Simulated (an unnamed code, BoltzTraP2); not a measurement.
**Band extrema and thermoelectric coefficients of Lu2PN (invented, CuAu-ordered zincblende type)**

How do electrons and holes move in Lu2PN (invented, CuAu-ordered zincblende type)? Find the band edges, their curvature and the transport coefficients against doping.

Program: the unnamed code. Level of theory: DFT PBE, scalar-relativistic, plane waves, PAW. Results are calculated unless marked as measured.

Report form: the programs' logs are mostly left out.

## (1) The structure

The structure is tetragonal, space group P-4m2 (No. 115). Conventional cell: a = 4.491 Å, b = 4.491 Å, c = 6.351 Å, α = 90.00°, β = 90.00°, γ = 90.00°. Nearest to N lie 4 Lu at 2.75 Å. P has 4 Lu at 2.75 Å nearest. Nearest to Lu lie 2 N at 2.75 Å and 2 P at 2.75 Å. Farther neighbours and most contacts between anions are not listed.

## (2) A first look on a coarse mesh

A coarse mesh with broad smearing shows cheaply whether there is a gap and how far the cell is from rest. The later settings follow from it.

Contents of input.yaml:

```yaml
crystal:
  lattice:
    - [4.49073, 0.0, 0.0]
    - [0.0, 4.49073, 0.0]
    - [0.0, 0.0, 6.35085]
  atoms:
    - { symbol: "N", position: [0.0, 0.0, 0.0] }
    - { symbol: P, position: [0.5, 0.5, 0.5] }
    - { symbol: Lu, position: [0.0, 0.5, 0.25] }
    - { symbol: Lu, position: [0.5, 0.0, 0.75] }
kpoints:
  mp_grid: { grid: [4, 4, 4] }
hamiltonian:
  xc: pbe
scf:
  occupations: { method: gaussian, width: 0.1 }
output:
  forces: true
  stress: true
  eigenvalues: true
```

Run with:

```console
$ dft run input.yaml --threads 2 --pin off --max-ram 5120MiB --backend cpu --events-out ev --progress --plain --runs-dir out
```

Wall time 4.8 s (2 threads of Arm Neoverse V2, shared host); peak memory 0.37 GiB; 9.3 s of CPU time.

A gap read on the k-mesh alone can miss the band edges.

This step gave:

| Property | Result |
| --- | --- |
| free energy | -30606.0568 eV |
| pressure | -13.08 GPa |
| energy per atom | -7651.5142 eV |
| volume per atom | 32.02 Å³ |
| VBM k | -0.5, -0.5, 0 |
| CBM k | 0, 0, 0 |
| gap on the ground-state mesh | 0.9565 eV |
| direct gap on the ground-state mesh | 1.086 eV |

Force by atom:

| atom | x (eV/Å) | y (eV/Å) | z (eV/Å) | size |
| --- | --- | --- | --- | --- |
| N1 | 0.00 | 0.00 | 0.00 | 0.00 |
| P2 | 0.00 | 0.00 | 0.00 | 0.00 |
| Lu3 | 0.00 | 0.00 | -2.16 | 2.16 |
| Lu4 | 0.00 | 0.00 | 2.16 | 2.16 |

The cell starts stretched (-13.1 GPa), and the mesh shows a gap of 0.96 eV.

## (3) Rough relaxation

The start is far from rest, so a rough relaxation on the coarse mesh comes first.

input.yaml, as its differences from that of step 2:

```diff
@@ -20 +20,6 @@
   eigenvalues: true
+relax:
+  adjacent_minimum: "off"
+  f_tol: 0.05
+  max_steps: 80
+  cell: { stress_tol: 0.5 }
```

Elapsed: 34 s, on 2 threads; peak memory 0.4 GiB; 66 s of CPU time.

The steps of the relaxation:

```csv
step,energy less that of the first step (eV),largest force component (eV/Å),pressure (GPa),volume (Å³)
1,0.0000,2.1636,-13.08,128.08
2,-1.7444,1.0332,-12.62,114.49
3,-2.9058,0.3722,-7.56,99.07
4,-3.1561,0.0990,4.24,84.50
5,-3.2031,0.0466,-0.64,89.16
6,-3.2059,0.0297,-0.04,88.52
7*,-3.1978,0.0287,-0.16,88.52
```

Relaxation steps marked * repeat the geometry before them on a plane-wave basis chosen anew for their cell, so energy and pressure can jump there.

The run keeps the 8 symmetry operations that it works with, so distortions that break them were not tested.

```csv
"conventional cell, symmetrised",before,after,change
a (Å),4.491,3.974,-11.5 %
b (Å),4.491,3.974,-11.5 %
c (Å),6.351,5.604,-11.8 %
volume (Å³/atom),32.02,22.13,-30.9 %
```

The atoms that moved most (Å, as changes of fractional coordinates times the final cell):

```
atom     dx     dy      dz  length
 Lu3  0.000  0.000  -0.297   0.297
 Lu4  0.000  0.000   0.297   0.297
```

Final coordinates:

```cif
data_structure
_symmetry_space_group_name_H-M 'P 1'
_symmetry_Int_Tables_number 1
_cell_length_a 3.9745
_cell_length_b 3.9745
_cell_length_c 5.6037
_cell_angle_alpha 90.000
_cell_angle_beta 90.000
_cell_angle_gamma 90.000
_cell_volume 88.52
loop_
_atom_site_label
_atom_site_type_symbol
_atom_site_fract_x
_atom_site_fract_y
_atom_site_fract_z
_atom_site_occupancy
N1 N 0.00000 0.00000 0.00000 1
P2 P 0.50000 0.50000 0.50000 1
Lu3 Lu 0.00000 0.50000 0.19701 1
Lu4 Lu 0.50000 0.00000 0.80299 1
```

This step gave:

- free energy: -30609.2545 eV
- energy at zero smearing: -30609.2544 eV
- pressure: -0.1637 GPa
- energy per atom: -7652.3136 eV
- volume per atom: 22.13 Å³
- VBM k: 0, -0.5, 0
- gap on the ground-state mesh: 0.3139 eV
- direct gap on the ground-state mesh: 0.3472 eV

The relaxation ends with a largest force component of 0.029 eV/Å and a pressure of -0.16 GPa.

## (4) Relaxation

Band edges move by tens of meV for each per cent of volume, so cell and ions are relaxed before anything is read from the bands.

Contents of input.yaml:

```yaml
crystal:
  lattice:
    - [3.9744813403, 0.0, 0.0]
    - [0.0, 3.9744813403, 0.0]
    - [0.0, 0.0, 5.6036705291]
  atoms:
    - { symbol: "N", position: [0.0, 0.0, 0.0] }
    - { symbol: P, position: [0.5, 0.5, 0.5] }
    - { symbol: Lu, position: [0.0, 0.5, 0.1970110972] }
    - { symbol: Lu, position: [0.5, 0.0, 0.8029889028] }
kpoints:
  mp_grid: { grid: [10, 10, 6] }
hamiltonian:
  xc: pbe
scf:
  occupations: { method: gaussian, width: 0.02 }
output:
  forces: true
  stress: true
  eigenvalues: true
  write_density: true
  write_potential: true
  elf: true
  volumetric_format: npy
relax:
  adjacent_minimum: "off"
  f_tol: 0.005
  max_steps: 80
  cell: { stress_tol: 0.05 }
```

Wall time 2.2 min (2 threads); peak memory 0.49 GiB; 4.3 min of CPU time.

The steps of the relaxation:

```
step  energy less that of the first step (eV)  largest force component (eV/Å)  pressure (GPa)  volume (Å³)
   1                                   0.0000                          0.0597           -0.18        88.52
   2                                  -0.0007                          0.0453            0.04        88.26
   3                                  -0.0010                          0.0069            0.03        88.27
   4                                  -0.0011                          0.0070            0.01        88.27
   5                                  -0.0011                          0.0002            0.00        88.28
  6*                                  -0.0010                          0.0003            0.00        88.28
```

Relaxation steps marked * repeat the geometry before them on a plane-wave basis chosen anew for their cell, so energy and pressure can jump there.

The run keeps the 8 symmetry operations that it works with, so distortions that break them were not tested.

```csv
"conventional cell, symmetrised",before,after,change
a (Å),3.974,3.989,+0.4 %
b (Å),3.974,3.989,+0.4 %
c (Å),5.604,5.549,-1.0 %
volume (Å³/atom),22.13,22.07,-0.3 %
```

The relaxed structure:

```
N P Lu
1.0
     3.98852    0.00000    0.00000
     0.00000    3.98852    0.00000
     0.00000    0.00000    5.54927
N P Lu
1 1 2
Direct
  0.00000 0.00000 0.00000
  0.50000 0.50000 0.50000
  0.00000 0.50000 0.19528
  0.50000 0.00000 0.80472
```

Numbers from this step:

- free energy: -30609.2643 eV
- pressure: -0.001999 GPa
- energy per atom: -7652.3161 eV
- volume per atom: 22.07 Å³
- gap on the ground-state mesh: 0.3580 eV
- direct gap on the ground-state mesh: 0.3943 eV

Electrostatic potential energy in the ac plane at fractional y = 0.000, with atoms of N and Lu within 0.2 Å of it. With pseudopotentials it is smooth inside the atoms' cores, unlike the true potential.

Values in eV, 19 rows by 14 columns, each cell a mean:
```
-50 -35  -5   8   4  -7 -17 -21 -15  -3   6   6 -14 -40
-20 -10   5   6  -5 -28 -44 -50 -41 -20  -1   7   2 -13
  9  10   9   2 -18 -48 -60 -61 -59 -38 -10   5  10  10
 14  13   9   1 -21 -52 -61 -61 -61 -43 -13   4  11  13
 14  13  10   3 -15 -43 -57 -60 -56 -34  -8   5  11  13
 13  13  10   6  -4 -23 -38 -44 -35 -16   0   7  11  13
 14  13  11   9   5  -2  -9 -12  -8   1   6  10  12  13
 14  13  13  11   9   7   5   4   6   8  10  12  13  14
 14  14  13  13  12  11  11  10  11  12  12  13  14  14
 14  14  14  14  14  14  13  13  13  14  14  14  14  14
 14  14  14  14  14  14  14  14  14  14  14  14  14  14
 14  14  14  14  15  15  15  15  15  15  15  14  14  14
 14  14  14  14  15  15  15  15  15  15  15  14  14  14
 14  14  14  14  15  15  15  15  15  15  14  14  14  14
 14  14  14  14  15  14  14  14  14  14  15  14  14  14
 12  13  14  14  14  14  14  13  14  14  14  14  14  12
 -6   2  11  14  14  13  12  12  12  13  14  13   9  -1
-44 -29  -1  12  12  10   9   9   9  11  12  10  -9 -34
-59 -45  -9   9  10   6   3   2   4   8  10   7 -21 -51
```
Columns run along a (4.0 Å; values clipped at the 3rd and 97th percentile), rows up along c (5.5 Å). Atoms in or near the plane, at fractional coordinates: N at (0.00, 0.00), Lu at (0.50, 0.80).

ELF in the ac plane at fractional y = 0.000, with atoms of N and Lu within 0.2 Å of it. It is the smooth field of the valence electrons, not physical close to the nuclei.

Ten even steps from '0' (0.03) to '9' (0.87), each cell a mean:
```
47951356522796
89832799852499
98415999983268
76216999995136
42016999984113
10003799862001
00000244320000
00000000000000
00000000000000
00000000000000
00000000000000
00000000000000
00000000000000
33110000000123
66431000001356
98753100014688
99875100025899
57985100026897
15973011014884
```
Columns run along a (4.0 Å), rows up along c (5.5 Å). Atoms in or near the plane, at fractional coordinates: N at (0.00, 0.00), Lu at (0.50, 0.80).

Valence density in the ac plane at fractional y = 0.000, with atoms of N and Lu within 0.2 Å of it. It is the smooth field of the valence electrons, not physical close to the nuclei.

Ten steps, logarithmic in the rise over the least value, from '0' (0 e/Å³) to '9' (42 e/Å³), each cell a mean:
```
44311233311234
33212466531123
21113689852111
10013799862100
00013688752000
00001356531000
00000122210000
00000000000000
00000000000000
00000000000000
00000000000000
00000000000000
00000000000000
00000000000000
00000000000000
11100000000011
32110000000122
44210000000134
44311000001234
```
Columns run along a (4.0 Å), rows up along c (5.5 Å). Atoms in or near the plane, at fractional coordinates: N at (0.00, 0.00), Lu at (0.50, 0.80).

## (5) Tighter thresholds

The runs that follow take small differences, which need a base closer to rest than an ordinary relaxation gives.

Contents of input.yaml:

```yaml
crystal:
  lattice:
    - [3.988516719, 0.0, 0.0]
    - [0.0, 3.988516719, 0.0]
    - [0.0, 0.0, 5.5492721421]
  atoms:
    - { symbol: "N", position: [0.0, 0.0, 0.0] }
    - { symbol: P, position: [0.5, 0.5, 0.5] }
    - { symbol: Lu, position: [0.0, 0.5, 0.1952788723] }
    - { symbol: Lu, position: [0.5, 0.0, 0.8047211277] }
kpoints:
  mp_grid: { grid: [10, 10, 6] }
hamiltonian:
  xc: pbe
scf:
  occupations: { method: fixed }
output:
  forces: true
  stress: true
  eigenvalues: true
relax:
  adjacent_minimum: "off"
  f_tol: 0.001
  max_steps: 60
  cell: { stress_tol: 0.01 }
```

The job ended after 1.8 min (2 threads; peak memory 0.48 GiB; 3.6 min of CPU time).

Relaxation path:

```
step  energy less that of the first step (eV)  largest force component (eV/Å)  pressure (GPa)  volume (Å³)
   1                                   0.0000                          0.0005            0.00        88.28
   2                                   0.0000                          0.0006            0.00        88.27
   3                                   0.0000                          0.0014            0.00        88.27
   4                                   0.0000                          0.0014            0.00        88.27
   5                                   0.0000                          0.0001            0.00        88.27
  6*                                   0.0000                          0.0001            0.00        88.27
```

Relaxation steps marked * repeat the geometry before them on a plane-wave basis chosen anew for their cell, so energy and pressure can jump there.

Forces are held to the 8 operations that the run works with; a distortion that breaks them can't arise in this run.

```csv
"conventional cell, symmetrised",before,after,change
a (Å),3.989,3.991,+0.1 %
b (Å),3.989,3.991,+0.1 %
c (Å),5.549,5.542,-0.1 %
volume (Å³/atom),22.07,22.07,-0.0 %
```

Final coordinates:

```cif
data_structure
_symmetry_space_group_name_H-M 'P 1'
_symmetry_Int_Tables_number 1
_cell_length_a 3.9911
_cell_length_b 3.9911
_cell_length_c 5.5415
_cell_angle_alpha 90.000
_cell_angle_beta 90.000
_cell_angle_gamma 90.000
_cell_volume 88.27
loop_
_atom_site_label
_atom_site_type_symbol
_atom_site_fract_x
_atom_site_fract_y
_atom_site_fract_z
_atom_site_occupancy
N1 N 0.00000 0.00000 0.00000 1
P2 P 0.50000 0.50000 0.50000 1
Lu3 Lu 0.00000 0.50000 0.19512 1
Lu4 Lu 0.50000 0.00000 0.80488 1
```

This step gave:

- pressure: -7.05e-4 GPa
- gap on the ground-state mesh: 0.3682 eV
- direct gap on the ground-state mesh: 0.4045 eV

## (6) Band mesh and path

A mesh of 14×14×10 points at fixed density shows where the extrema lie and feeds the interpolation.

Contents of input.yaml:

```yaml
crystal:
  lattice:
    - [3.9910995281, 0.0, 0.0]
    - [0.0, 3.9910995281, 0.0]
    - [0.0, 0.0, 5.5415306974]
  atoms:
    - { symbol: "N", position: [0.0, 0.0, 0.0] }
    - { symbol: P, position: [0.5, 0.5, 0.5] }
    - { symbol: Lu, position: [0.0, 0.5, 0.1951219788] }
    - { symbol: Lu, position: [0.5, 0.0, 0.8048780212] }
kpoints:
  mp_grid: { grid: [10, 10, 6] }
  band_path:
    path:
      - [[0.0, 0.0, 0.0], [0.0, 0.5, 0.0], [0.5, 0.5, 0.0], [0.0, 0.0, 0.0], [0.0, 0.0, 0.5], [0.0, 0.5, 0.5], [0.5, 0.5, 0.5], [0.0, 0.0, 0.5]]
      - [[0.0, 0.5, 0.0], [0.0, 0.5, 0.5]]
      - [[0.5, 0.5, 0.0], [0.5, 0.5, 0.5]]
    npoints: 8
hamiltonian:
  xc: pbe
scf:
  occupations: { method: gaussian, width: 0.01 }
  n_extra_bands: 10
output:
  eigenvalues: true
  boltztrap: { nscf_kmesh: [14, 14, 10] }
checkpoint:
  read: start.run
  write: ck
  compress: false
  write_wavefunctions: false
  write_every: 100000
```

Wall time 55 s (2 threads); peak memory 0.59 GiB.

Electronic bands along the path, in eV, zero at the Fermi level of the run; v1 is the highest filled band, c1 the lowest empty one:

```
    point     v4     v3     v2     v1    c1    c2    c3    c4
        Γ  -1.78  -1.57  -0.22  -0.22  0.18  2.87  3.49  3.97
  halfway  -1.80  -1.51  -1.31  -0.23  0.75  3.11  3.63  4.16
        X  -1.84  -1.78  -1.51  -0.18  2.10  2.65  3.73  3.76
  halfway  -1.51  -1.39  -0.78  -0.51  1.07  2.49  3.56  4.21
        M  -0.99  -0.75  -0.75  -0.35  0.83  1.78  3.83  3.83
  halfway  -2.17  -1.25  -0.81  -0.67  0.63  2.71  3.71  4.51
        Γ  -1.78  -1.57  -0.22  -0.22  0.18  2.87  3.49  3.97
  halfway  -1.74  -1.74  -0.37  -0.37  1.02  3.34  4.07  4.12
        Z  -1.69  -1.69  -0.52  -0.52  1.68  3.47  4.33  4.78
  halfway  -1.79  -1.54  -1.15  -0.54  2.48  3.31  4.28  4.39
        R  -1.91  -1.28  -1.14  -0.56  2.67  3.43  3.61  4.26
  halfway  -2.13  -1.24  -1.14  -0.80  1.69  3.18  3.42  3.49
        A  -1.63  -1.63  -0.88  -0.54  0.89  2.18  3.03  3.03
  halfway  -1.81  -1.50  -1.26  -0.85  2.42  3.22  3.49  4.08
        Z  -1.69  -1.69  -0.52  -0.52  1.68  3.47  4.33  4.78
jump to X  -1.84  -1.78  -1.51  -0.18  2.10  2.65  3.73  3.76
  halfway  -1.87  -1.49  -1.33  -0.39  2.36  3.31  3.65  3.69
        R  -1.91  -1.28  -1.14  -0.56  2.67  3.43  3.61  4.26
jump to M  -0.99  -0.75  -0.75  -0.35  0.83  1.78  3.83  3.83
  halfway  -1.09  -1.09  -0.94  -0.45  0.86  1.98  3.34  3.34
        A  -1.63  -1.63  -0.88  -0.54  0.89  2.18  3.03  3.03
```

The path shows an indirect gap of 0.37 eV (valence top at X, conduction bottom at Γ). The least direct gap is 0.40 eV.

## (7) Effective masses

The curvature is taken from levels at small steps around each extremum, in 13 directions and at two step lengths.

input.yaml, the sections that differ from step 6:

```yaml
kpoints:
  mp_grid: { grid: [10, 10, 6] }
output:
  eigenvalues: true
  eigenstates:
    kpoints:
      - [0.0, 0.0, 0.0]
      - [0.005081626, 0.0, 0.0]
      - [0.0, 0.005081626, 0.0]
      - [0.0, 0.0, 0.007055696]
      - [0.003593252, 0.003593252, 0.0]
      - [0.003593252, -0.003593252, 0.0]
      - [0.003593252, 0.0, 0.004989131]
      - [0.003593252, 0.0, -0.004989131]
      [... 151 more points cut here ...]
# crystal, hamiltonian, scf, checkpoint: as in step 6
```

It took 41 s on 2 threads; peak memory 0.52 GiB; 81 s of CPU time.

Numbers from this step:

```
gap                             : 0.3682 eV
least direct gap at the extrema : 0.4045 eV
```

Principal masses from central differences at 0.008 and 0.03 1/Å; none where several bands meet, where no mass tensor could be fitted or where the gap at the point is too small for a parabola. Band extrema:

```csv
band,point,k1,k2,k3,valleys in the zone,degeneracy,E - E_VBM (eV),direct gap there (eV),m1 (m_e),m2 (m_e),m3 (m_e),DOS mass of one valley (m_e),conductivity mass (m_e),non-parabolicity (1/eV)
conduction,Γ,0,0,0,1,1,0.3682,0.4045,0.213,0.73,0.73,0.485,0.404,-
valence,X,0,-0.5,0,2,1,0,2.285,1.05,1.05,7.8,2.05,1.48,-
valence,Γ,0,0,0,1,2,-0.0363,0.4045,-,-,-,-,-,-
```

Cartesian directions of the cell. Directional masses, by row:

```
      band  point  branch from the edge  offset from the edge (eV)  m along 100 (m_e)  m along 010 (m_e)  m along 001 (m_e)  m along 110 (m_e)  m along 101 (m_e)  m along 011 (m_e)  m along 111 (m_e)
conduction      Γ                     1                          0              0.734              0.734              0.214              0.732               0.33               0.33              0.403
   valence      X                     1                          0               1.05               7.84               1.05               1.85               1.05               1.85               1.47
   valence      Γ                     1                          0               16.5               16.5               1.64              0.668               2.98               2.98              0.852
   valence      Γ                     2                          0              0.321              0.321               1.64              0.602              0.537              0.537              0.743
```

Band alignment, in eV, zero at the valence-band maximum:

```
              energy (eV)
conduction Γ         0.37
   valence X         0.00
   valence Γ        -0.04
   valence Γ        -0.04
```

The refined gap is 0.368 eV, within a few meV of the value on the ground-state mesh. Spin–orbit coupling is left out, and with these heavy atoms it can move the edges and change the masses.

[end of part 1 of 2]

[Launcher and loader lines and one remark on files are left out of these logs.]

[Logs are printed without paths, hosts, clocks, repeated set-up lines and the standing remarks that a program may print on its own settings, such as how far it seeks lower states.]

[Hosts, paths, dates, database ids (printed as entryN), source tags and the programs' standing remarks are cut or masked in the printed files.]
